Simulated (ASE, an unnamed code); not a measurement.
**Structural relaxation of fluorite-type ZrO2, displaced supercell (96 atoms)**

Aim: bring fluorite-type ZrO2, displaced supercell (96 atoms) to a nearby minimum of the energy and see what moves.

Main program and level: unnamed code; Kohn-Sham DFT, PBE, PAW (set soft_2), plane waves.

### 1. The structure

The cell holds 96 atoms: 32 Zr and 64 O. Cell: a = 10.140 Å, b = 10.140 Å, c = 10.140 Å, α = 90.0°, β = 90.0°, γ = 90.0°. It derives from ZrO2 (fluorite-type), repeated 2×2×2. Fluorite-type ZrO2 (a = 5.07 Å), 2 x 2 x 2 conventional cells; every coordinate displaced by a Gaussian of 0.09 Å.

What the set-up can't give: The Brillouin zone is sampled at Γ only, in a cell whose shortest periodic width is 10 Å.

### 2. Single point at the start

The forces at the start show how far the geometry lies from a minimum of this functional.

The input, input.yaml:

```yaml
crystal:
  lattice:
    - [10.14, 0.0, 0.0]
    - [0.0, 10.14, 0.0]
    - [0.0, 0.0, 10.14]
  atoms:
    - { symbol: Zr, position: [0.00059, 0.01395, 0.99589] }
    - { symbol: O, position: [0.11737, 0.11526, 0.12058] }
    - { symbol: O, position: [0.37827, 0.36956, 0.36698] }
    - { symbol: Zr, position: [0.02686, 0.24258, 0.24635] }
    - { symbol: O, position: [0.13801, 0.37394, 0.36507] }
    - { symbol: O, position: [0.38019, 0.12337, 0.13419] }
    - { symbol: Zr, position: [0.25361, 0.99122, 0.26076] }
    - { symbol: O, position: [0.37991, 0.13854, 0.3686] }
    - { symbol: O, position: [0.12199, 0.38044, 0.11884] }
    - { symbol: Zr, position: [0.24379, 0.24771, 0.99158] }
    - { symbol: O, position: [0.38138, 0.36922, 0.13493] }
    - { symbol: O, position: [0.11426, 0.11781, 0.37172] }
    - { symbol: Zr, position: [0.00988, 0.00687, 0.5077] }
    - { symbol: O, position: [0.11869, 0.1268, 0.63302] }
    - { symbol: O, position: [0.36417, 0.35828, 0.87164] }
    - { symbol: Zr, position: [0.99058, 0.24106, 0.74115] }
    - { symbol: O, position: [0.13089, 0.37823, 0.86558] }
    - { symbol: O, position: [0.37884, 0.12023, 0.60801] }
    - { symbol: Zr, position: [0.25532, 0.98746, 0.74612] }
    - { symbol: O, position: [0.35047, 0.12629, 0.86297] }
    - { symbol: O, position: [0.1324, 0.37438, 0.61792] }
    - { symbol: Zr, position: [0.25582, 0.26288, 0.48474] }
    - { symbol: O, position: [0.36758, 0.38719, 0.62255] }
    - { symbol: O, position: [0.10909, 0.11573, 0.86756] }
    - { symbol: Zr, position: [0.00379, 0.49818, 0.00805] }
    - { symbol: O, position: [0.12349, 0.59089, 0.12067] }
    - { symbol: O, position: [0.36456, 0.87482, 0.37159] }
    - { symbol: Zr, position: [0.00305, 0.74683, 0.24302] }
    - { symbol: O, position: [0.11131, 0.88508, 0.38157] }
    - { symbol: O, position: [0.39165, 0.62494, 0.11681] }
    - { symbol: Zr, position: [0.25429, 0.50377, 0.24324] }
    - { symbol: O, position: [0.38208, 0.6157, 0.36259] }
    - { symbol: O, position: [0.12713, 0.86492, 0.13754] }
    - { symbol: Zr, position: [0.24326, 0.75695, 0.01293] }
    - { symbol: O, position: [0.35838, 0.87829, 0.12438] }
    - { symbol: O, position: [0.12355, 0.62185, 0.37736] }
    - { symbol: Zr, position: [0.99885, 0.50165, 0.50396] }
    - { symbol: O, position: [0.12674, 0.61266, 0.6132] }
    - { symbol: O, position: [0.35502, 0.88526, 0.88495] }
    - { symbol: Zr, position: [0.0056, 0.75927, 0.74474] }
    - { symbol: O, position: [0.11438, 0.88059, 0.86643] }
    - { symbol: O, position: [0.35676, 0.63302, 0.60922] }
    - { symbol: Zr, position: [0.24689, 0.49681, 0.75063] }
    - { symbol: O, position: [0.36731, 0.62195, 0.87814] }
    - { symbol: O, position: [0.12535, 0.88647, 0.62495] }
    - { symbol: Zr, position: [0.24889, 0.74137, 0.50254] }
    - { symbol: O, position: [0.38034, 0.86351, 0.64482] }
    - { symbol: O, position: [0.12362, 0.62636, 0.88316] }
    - { symbol: Zr, position: [0.52014, 0.00996, 0.01344] }
    - { symbol: O, position: [0.62416, 0.12731, 0.11566] }
    - { symbol: O, position: [0.86678, 0.37734, 0.38256] }
    - { symbol: Zr, position: [0.48624, 0.2426, 0.24611] }
    - { symbol: O, position: [0.62655, 0.3656, 0.36452] }
    - { symbol: O, position: [0.87972, 0.13398, 0.12344] }
    - { symbol: Zr, position: [0.74706, 0.00547, 0.24257] }
    - { symbol: O, position: [0.87029, 0.11768, 0.37112] }
    - { symbol: O, position: [0.62209, 0.37634, 0.13944] }
    - { symbol: Zr, position: [0.76059, 0.25013, 0.00501] }
    - { symbol: O, position: [0.88216, 0.3655, 0.12367] }
    - { symbol: O, position: [0.62143, 0.12918, 0.38478] }
    - { symbol: Zr, position: [0.51097, 0.00791, 0.49567] }
    - { symbol: O, position: [0.61701, 0.12663, 0.62592] }
    - { symbol: O, position: [0.87004, 0.38379, 0.88362] }
    - { symbol: Zr, position: [0.49785, 0.24885, 0.72954] }
    - { symbol: O, position: [0.62762, 0.37434, 0.87164] }
    - { symbol: O, position: [0.86953, 0.11041, 0.62934] }
    - { symbol: Zr, position: [0.74132, 0.99864, 0.76568] }
    - { symbol: O, position: [0.90138, 0.13235, 0.87361] }
    - { symbol: O, position: [0.63552, 0.37469, 0.6239] }
    - { symbol: Zr, position: [0.78413, 0.25749, 0.50004] }
    - { symbol: O, position: [0.87871, 0.36817, 0.61708] }
    - { symbol: O, position: [0.64152, 0.12313, 0.88719] }
    - { symbol: Zr, position: [0.49532, 0.49734, 0.98715] }
    - { symbol: O, position: [0.62669, 0.61068, 0.13334] }
    - { symbol: O, position: [0.86876, 0.88436, 0.36136] }
    - { symbol: Zr, position: [0.49924, 0.73622, 0.25057] }
    - { symbol: O, position: [0.60647, 0.85486, 0.3731] }
    - { symbol: O, position: [0.87752, 0.63522, 0.12516] }
    [... 12 atom lines left out ...]
    - { symbol: Zr, position: [0.7509, 0.48468, 0.75272] }
    - { symbol: O, position: [0.86143, 0.62467, 0.89247] }
    - { symbol: O, position: [0.63615, 0.86302, 0.60768] }
    - { symbol: Zr, position: [0.75098, 0.74208, 0.48945] }
    - { symbol: O, position: [0.88057, 0.86903, 0.62233] }
    - { symbol: O, position: [0.62333, 0.63253, 0.87765] }
kpoints:
  mp_grid: { grid: [1, 1, 1] }
hamiltonian:
  xc: pbe
scf:
  occupations: { method: fixed }
output:
  forces: true
  stress: true
  populations: true
  dos:
    method: { smearing: { sigma: 0.15 } }
    de: 0.1
    projected: { site_lists: { O: [O], Zr: [Zr] } }
  eigenvalues: true
```

The run is started by

```sh
$ dft run input.yaml --threads 4 --pin off --max-ram 8192MiB --backend cpu --events-out ev --progress --plain --runs-dir out
```

Numbers of over 12 decimals in the logs are rounded to 6 here.

What it wrote:

```text
Engine: dft, x86_64-unknown-linux-gnu
Pseudopotentials: kind: paw
Pseudopotential: Zr, paw, valence charge 12, recommended cutoff 420 eV (normal), Zr.paw
Pseudopotential: O, paw, valence charge 6, recommended cutoff 420 eV (normal), O.paw
Functional definition: PBE
  parameter kappa = 0.804
  parameter beta = 0.066725
  exchange = pbe_x(kappa = kappa, mu = beta*pi^2/3)
  correlation = pbe_c(beta = beta)
Crystal: 96 atoms, lattice volume = 1042.591 Å³
Basis set: ecut = 420 eV, 20341 PW (Γ), exchange–correlation on 144×144×144 points (8 copies of the dense FFT grid, shifted against one another)
Bands: 480, of which v1, the nominal top of the filled ones, is band 384 counted from 1 (383 counted from 0)
Symmetry: 1 space group operations
Space group: P1 (ITA 1), of the structure as read, at distance tolerance 1.0e-4 Å
k-points: 1
Non-local potential: Zr, projectors of the file, l = 0: 3, l = 1: 2, l = 2: 2, l = 3: 2
Non-local potential: O, projectors of the file, l = 0: 2, l = 1: 2, l = 2: 1
PAW form: soft (Blöchl's): semilocal exchange-correlation on the pseudo side does not see the compensation charge
PAW one-centre angular grid: Zr, 590 points (default); XC on 64 Gauss nodes
PAW one-centre angular grid: O, 110 points (default); XC on 64 Gauss nodes
Initial density: superposition of atomic densities (neutral atoms: chi_scale 0, normalization atom), corrected by the library's trained network
Initial wavefunctions: pseudopotential atomic-orbital guess
Functional: x = pbe(κ = 0.804, μ = 0.219515), c = pbe(β = 0.066725)
SCF iter   1: F=—  HF=-170342.911269 eV  |F-HF|=—  |Δ(HF+E_count)|=         —  Δρ=5.23e-3  dr2=3.19e-1  ethr=1.77e-3  ⟨swp⟩=5.0  Hψ=1584  notcnv=0  defer=92
preconditioner: auto → Resta (q_TF=auto, 2.593 Å⁻¹)  ε∞=4.3  [insulator: Δε(μ)=2.749 eV  Ē_g=16.709 eV  n_scr=304 (ndim 8)  ℏωp=30.5 eV  f_vac=0.021  ε∞_Penn≈4.3]
SCF iter   2: F=—  HF=-170342.852097 eV  |F-HF|=—  |Δ(HF+E_count)|=   5.92e-2  Δρ=2.26e-3  dr2=3.38e-2  ethr=4.15e-5  ⟨swp⟩=2.0  Hψ=764  notcnv=0  defer=94
SCF iter   3: F=—  HF=-170342.851127 eV  |F-HF|=—  |Δ(HF+E_count)|=   9.70e-4  Δρ=1.04e-3  dr2=8.53e-3  ethr=4.41e-6  ⟨swp⟩=2.0  Hψ=607  notcnv=0  defer=94
SCF iter   4: F=—  HF=-170342.852815 eV  |F-HF|=—  |Δ(HF+E_count)|=   1.69e-3  Δρ=5.03e-4  dr2=2.31e-3  ethr=1.11e-6  ⟨swp⟩=2.0  Hψ=587  notcnv=0  defer=94
SCF iter   5: F=—  HF=-170342.852986 eV  |F-HF|=—  |Δ(HF+E_count)|=   1.71e-4  Δρ=1.35e-4  dr2=1.95e-4  ethr=3.00e-7  ⟨swp⟩=2.0  Hψ=588  notcnv=0  defer=94
SCF iter   6: F=—  HF=-170342.853058 eV  |F-HF|=—  |Δ(HF+E_count)|=   7.15e-5  Δρ=3.82e-5  dr2=1.67e-5  ethr=2.54e-8  ⟨swp⟩=2.0  Hψ=604  notcnv=0  defer=92
SCF iter   7: F=—  HF=-170342.855722 eV  |F-HF|=—  |Δ(HF+E_count)|=   2.66e-3  Δρ=2.88e-5  dr2=7.64e-6  ethr=2.17e-9  ⟨swp⟩=2.0  Hψ=828  notcnv=0  defer=92
SCF iter   8: F=—  HF=-170342.855723 eV  |F-HF|=—  |Δ(HF+E_count)|=   4.62e-7  Δρ=6.34e-6  dr2=3.32e-7  ethr=9.95e-10  ⟨swp⟩=2.0  Hψ=646  notcnv=0  defer=92
SCF iter   9: F=-170342.855723 eV  HF=-170342.855723 eV  |F-HF|=4.86e-8  |Δ(HF+E_count)|=   5.51e-7  Δρ=3.32e-6  dr2=9.99e-8  ethr=1.30e-11  ⟨swp⟩=14.0  Hψ=2395  notcnv=0
SCF 1 converged in 9 iterations: F = -170342.855723 eV  dr2 = 9.99e-8
  greatest PAW one-centre occupation: 0.995 electrons in one spin orbital (limit 2), on the Zr atom at site 69 (counted from 0), in its partial waves of l = 0
SCF converged after 9 iterations
Free energy (F): -170342.855723 eV
Harris-Foulkes:  -170342.855723 eV  (|F-HF|=4.86e-8)
Internal energy: -170342.855723 eV  (E = F + TS)
E sigma→0 (E₀):  -170342.855723 eV
Fermi energy:    12.851485 eV
--- Per-component energies (eV) ---
  E_band       = -1801.753099
  E_kinetic    = 22136.489992
  E_local      = -37204.860003  (includes V_loc(G=0)·N_el)
  E_nonlocal   = 5493.665190
  E_hartree    = 12438.812808
  E_xc         = -10011.537689
  E_vxc        = -12289.764594  (∫ρ·V_xc dr)
  E_paw        = -104617.913046  (= ΣΔE_a)
  E_vpaw       = -4815.065240  (= ΣTr[D̂ρ^β])
  E_aug_tail   = 0.160137  (compensation charges beyond the density's cutoff)
  E_ewald      = -58577.673112
  E_smearing   = -0.000000  (= −TS)
  E_closure    = -0.000000  (closes the sum)
  Σ components = -170342.855723   (vs F -170342.855723, Δ=0.00e0)
--- Forces (eV/Å), atoms counted from 1 ---
  atom   1  Zr    -0.41500874    -2.80286447     0.61034701
  atom   2  O      2.04483856     0.76785492     0.37079379
  atom   3  O     -0.12813533     1.19044777     1.86635447
  atom   4  Zr    -3.47488058     1.26736122    -0.64433434
  atom   5  O     -0.93391936    -0.41608645    -0.47052031
  atom   6  O     -1.42876186    -1.19545689    -2.38410735
  atom   7  Zr    -0.15449535    -0.34712123    -0.52255568
  atom   8  O     -2.40307387    -2.89324650     1.52952670
  atom   9  O      1.45284817    -3.93727149     0.35800404
  atom  10  Zr     0.24336364    -0.58662559    -0.83137027
  atom  11  O     -2.15633969     1.27910658    -2.62213701
  atom  12  O      2.19935584     1.69110572     0.55228585
  atom  13  Zr    -2.21129338    -1.61441338    -0.51179455
  atom  14  O      0.48786332     0.56605738    -1.41291515
[...]
atom  95  O      0.47610045    -0.52239976    -0.31218763
  atom  96  O     -1.43273996    -1.58996377    -0.98270463
  max |Σ_I F_I| component: 7.66e-5 eV/Å
--- Stress (GPa, compression-positive) ---
       15.920702       0.960017       1.704739
        0.960017      15.478086      -0.617765
        1.704739      -0.617765      15.799806
  P = ⅓ Tr σ = 15.7329 GPa (157.329 kbar)
--- Band table (eV) ---
  k-point 0: bands = ["-36.3087", "-36.2938", "-36.0255", "-35.9505", [... 464 levels ...], "18.7887", "18.8301", "18.8496", "18.8842", "18.9535", "18.9794", "18.9979", "19.0156", "19.0872", "19.0929", "19.1163", "19.1524"]
--- Löwdin populations: 96 sites ---
  site symbol       q [e]
     0     Zr     10.5739
     1      O      6.6438
     2      O      6.6346
[...]
95      O      6.6590
  spilling = 0.004426 (of n_electrons = 768.000000)
```

Elapsed: 6.3 s, on 4 threads of AMD EPYC 9R45, shared host; peak memory 1.7 GiB.

Read from the output:

| Quantity | Value |
| --- | --- |
| free energy | -170342.8557 eV |
| free energy per atom | -1774.4047 eV/atom |
| SCF cycles | 9 |
| pressure | 15.73 GPa |
| r.m.s. force component | 1.629 eV/Å |
| longest force | 7.573 eV/Å |
| Fermi energy | 12.85 eV |
| gap (highest filled to lowest empty level) | 2.63 eV |
| spilling of the projection | 0.004426 |

The r.m.s. force component of 1.6 eV/Å and the pressure of 16 GPa set the starting point.

Length of the force by element:

```
element  coordination  atoms  mean length of the force (eV/Å)  spread  least  most
      O           all     64                             2.43    1.15  0.773  6.19
     Zr           all     32                             2.77    1.34  0.646  7.57
```

### 3. Relaxation

The atoms are relaxed in the fixed cell, aiming at the force tolerance of the input.

input.yaml, the sections that differ from step 2:

```yaml
output:
  forces: true
relax:
  f_tol: 0.05
  max_steps: 200
# crystal, kpoints, hamiltonian, scf: as in step 2
```

What it wrote:

```text
[...]
Crystal: 96 atoms, lattice volume = 1042.591 Å³
Basis set: ecut = 420 eV, 20341 PW (Γ), exchange–correlation on 144×144×144 points (8 copies of the dense FFT grid, shifted against one another)
Bands: 480, of which v1, the nominal top of the filled ones, is band 384 counted from 1 (383 counted from 0)
Symmetry: 1 space group operations
[...]
k-points: 1
[...]
SCF iter   1: F=—  HF=-170342.915134 eV  |F-HF|=—  |Δ(HF+E_count)|=         —  Δρ=5.23e-3  dr2=3.19e-1  ethr=1.77e-3  ⟨swp⟩=4.0  Hψ=1461  notcnv=0  defer=93
[...]
SCF iter   6: F=-170342.855718 eV  HF=-170342.855708 eV  |F-HF|=9.87e-6  |Δ(HF+E_count)|=   6.69e-5  Δρ=3.87e-5  dr2=1.68e-5  ethr=8.14e-9  ⟨swp⟩=2.0  Hψ=1472  notcnv=0
SCF 1 converged in 6 iterations: F = -170342.855718 eV  dr2 = 1.68e-5
[...]
relax step   1: F+E_penalty+E_count = -170342.85571810 eV  Δ(F+E_penalty+E_count) = +0.000e0 eV  max|allowed force component| = 5.672e0 eV/Å  Δτ_max = 0.0000 Å  (6 SCF iters, dr2 threshold 6.25e-5 eV, accepted)
[...]
relax step   2: F+E_penalty+E_count = -170356.04963060 eV  Δ(F+E_penalty+E_count) = -1.319e1 eV  max|allowed force component| = 1.663e0 eV/Å  Δτ_max = 0.1948 Å  (7 SCF iters, dr2 threshold 1.00e-4 eV, accepted)
[...]
relax step   3: F+E_penalty+E_count = -170360.27457337 eV  Δ(F+E_penalty+E_count) = -4.225e0 eV  max|allowed force component| = 3.843e-1 eV/Å  Δτ_max = 0.2000 Å  (7 SCF iters, dr2 threshold 1.00e-4 eV, accepted)
relax step   4: F+E_penalty+E_count = -170361.63865139 eV  Δ(F+E_penalty+E_count) = -1.364e0 eV  max|allowed force component| = 1.628e-1 eV/Å  Δτ_max = 0.2000 Å  (8 SCF iters, dr2 threshold 9.23e-6 eV, accepted)
relax step   5: F+E_penalty+E_count = -170361.98006292 eV  Δ(F+E_penalty+E_count) = -3.414e-1 eV  max|allowed force component| = 1.831e-2 eV/Å  Δτ_max = 0.1794 Å  (10 SCF iters, accepted)
relax step   6: F+E_penalty+E_count = -170361.64643046 eV  Δ(F+E_penalty+E_count) = +3.336e-1 eV  max|allowed force component| = 4.492e-1 eV/Å  Δτ_max = 0.0954 Å  (9 SCF iters, rejected (line search))
[...]
relax step   7: F+E_penalty+E_count = -170361.98867564 eV  Δ(F+E_penalty+E_count) = -8.613e-3 eV  max|allowed force component| = 4.901e-2 eV/Å  Δτ_max = 0.0190 Å  (9 SCF iters, accepted)
SCF converged after 9 iterations
Free energy (F): -170361.988676 eV
[...]
Internal energy: -170361.988676 eV  (E = F + TS)
E sigma→0 (E₀):  -170361.988676 eV
Fermi energy:    11.880179 eV
[...]
--- Forces (eV/Å), atoms counted from 1 ---
  atom   1  Zr     0.00039992     0.00181827     0.00753488
  atom   2  O     -0.01049870    -0.00963896    -0.01225554
  atom   3  O      0.02237759     0.02612414    -0.00393236
  atom   4  Zr    -0.00214111     0.00223033     0.00257080
  atom   5  O     -0.00966666     0.00624574    -0.00421718
  atom   6  O      0.03009547    -0.03591984    -0.00089931
  atom   7  Zr     0.00823336    -0.00614789     0.00511918
  atom   8  O      0.00293740    -0.01656683     0.00820551
  atom   9  O     -0.02753514     0.02547736     0.00275022
  atom  10  Zr    -0.00246477     0.01183411    -0.01111953
  atom  11  O     -0.00030601     0.00816027    -0.00626824
  atom  12  O     -0.04250283    -0.04900826     0.00454647
  atom  13  Zr     0.00084440    -0.00589404    -0.02015694
  atom  14  O      0.00277738    -0.02746648    -0.00038793
[...]
atom  95  O     -0.00396683     0.03569438     0.01685289
  atom  96  O     -0.02532413    -0.02826701    -0.00108857
  max |Σ_I F_I| component: 1.86e-4 eV/Å
--- Relaxed structure (7 steps of the walk, 6 accepted, 0 SCFs on fresh bases) ---
  F+E_penalty+E_count = -170361.98867564 eV   max|allowed force component| = 4.901e-2 eV/Å
  atoms:
    - { symbol: Zr, position: [7.253123336197231e-5, -0.00191693, 0.998348] }
    - { symbol: O, position: [0.123563, 0.121920, 0.145924] }
    - { symbol: O, position: [0.374050, 0.372651, 0.395923] }
    - { symbol: Zr, position: [3.2016515826714906e-5, 0.248090, 0.248429] }
[...]
- { symbol: O, position: [0.626372, 0.623324, 0.895778] }
```

Elapsed: 25 s, on 4 threads; peak memory 1.6 GiB; 92 s of CPU time.

The steps of the relaxation:

```
step  energy less that of the first step (eV)  largest force component (eV/Å)
   1                                   0.0000                          5.6722
   2                                 -13.1939                          1.6626
   3                                 -17.4189                          0.3843
   4                                 -18.7829                          0.1628
   5                                 -19.1243                          0.0183
   6                                 -18.7907                          0.4492
   7                                 -19.1330                          0.0490
```

Relaxation step 6 was tried and not accepted.

The atoms that moved most (Å):

```
atom      dx      dy      dz  length
 O92   0.154  -0.025  -0.421   0.449
 O26   0.001   0.314   0.256   0.405
 O57   0.041  -0.037  -0.390   0.394
 O33  -0.009   0.076  -0.371   0.379
 O75   0.051  -0.120   0.348   0.371
Zr70  -0.345  -0.096  -0.017   0.359
 O68  -0.250  -0.103  -0.229   0.354
 O29   0.124  -0.110  -0.311   0.353
```

The relaxation changed the energy by -199 meV/atom, and atoms moved by 0.24 Å r.m.s., 0.45 Å at most.

(Part 1 of 2 ends here.)

[Logs are printed without paths, hosts, clocks, repeated set-up lines and the standing remarks that a program may print on its own settings, such as how far it seeks lower states.]

[Hosts, paths, dates, database ids (printed as entryN), source tags and the programs' standing remarks are cut or masked in the printed files.]
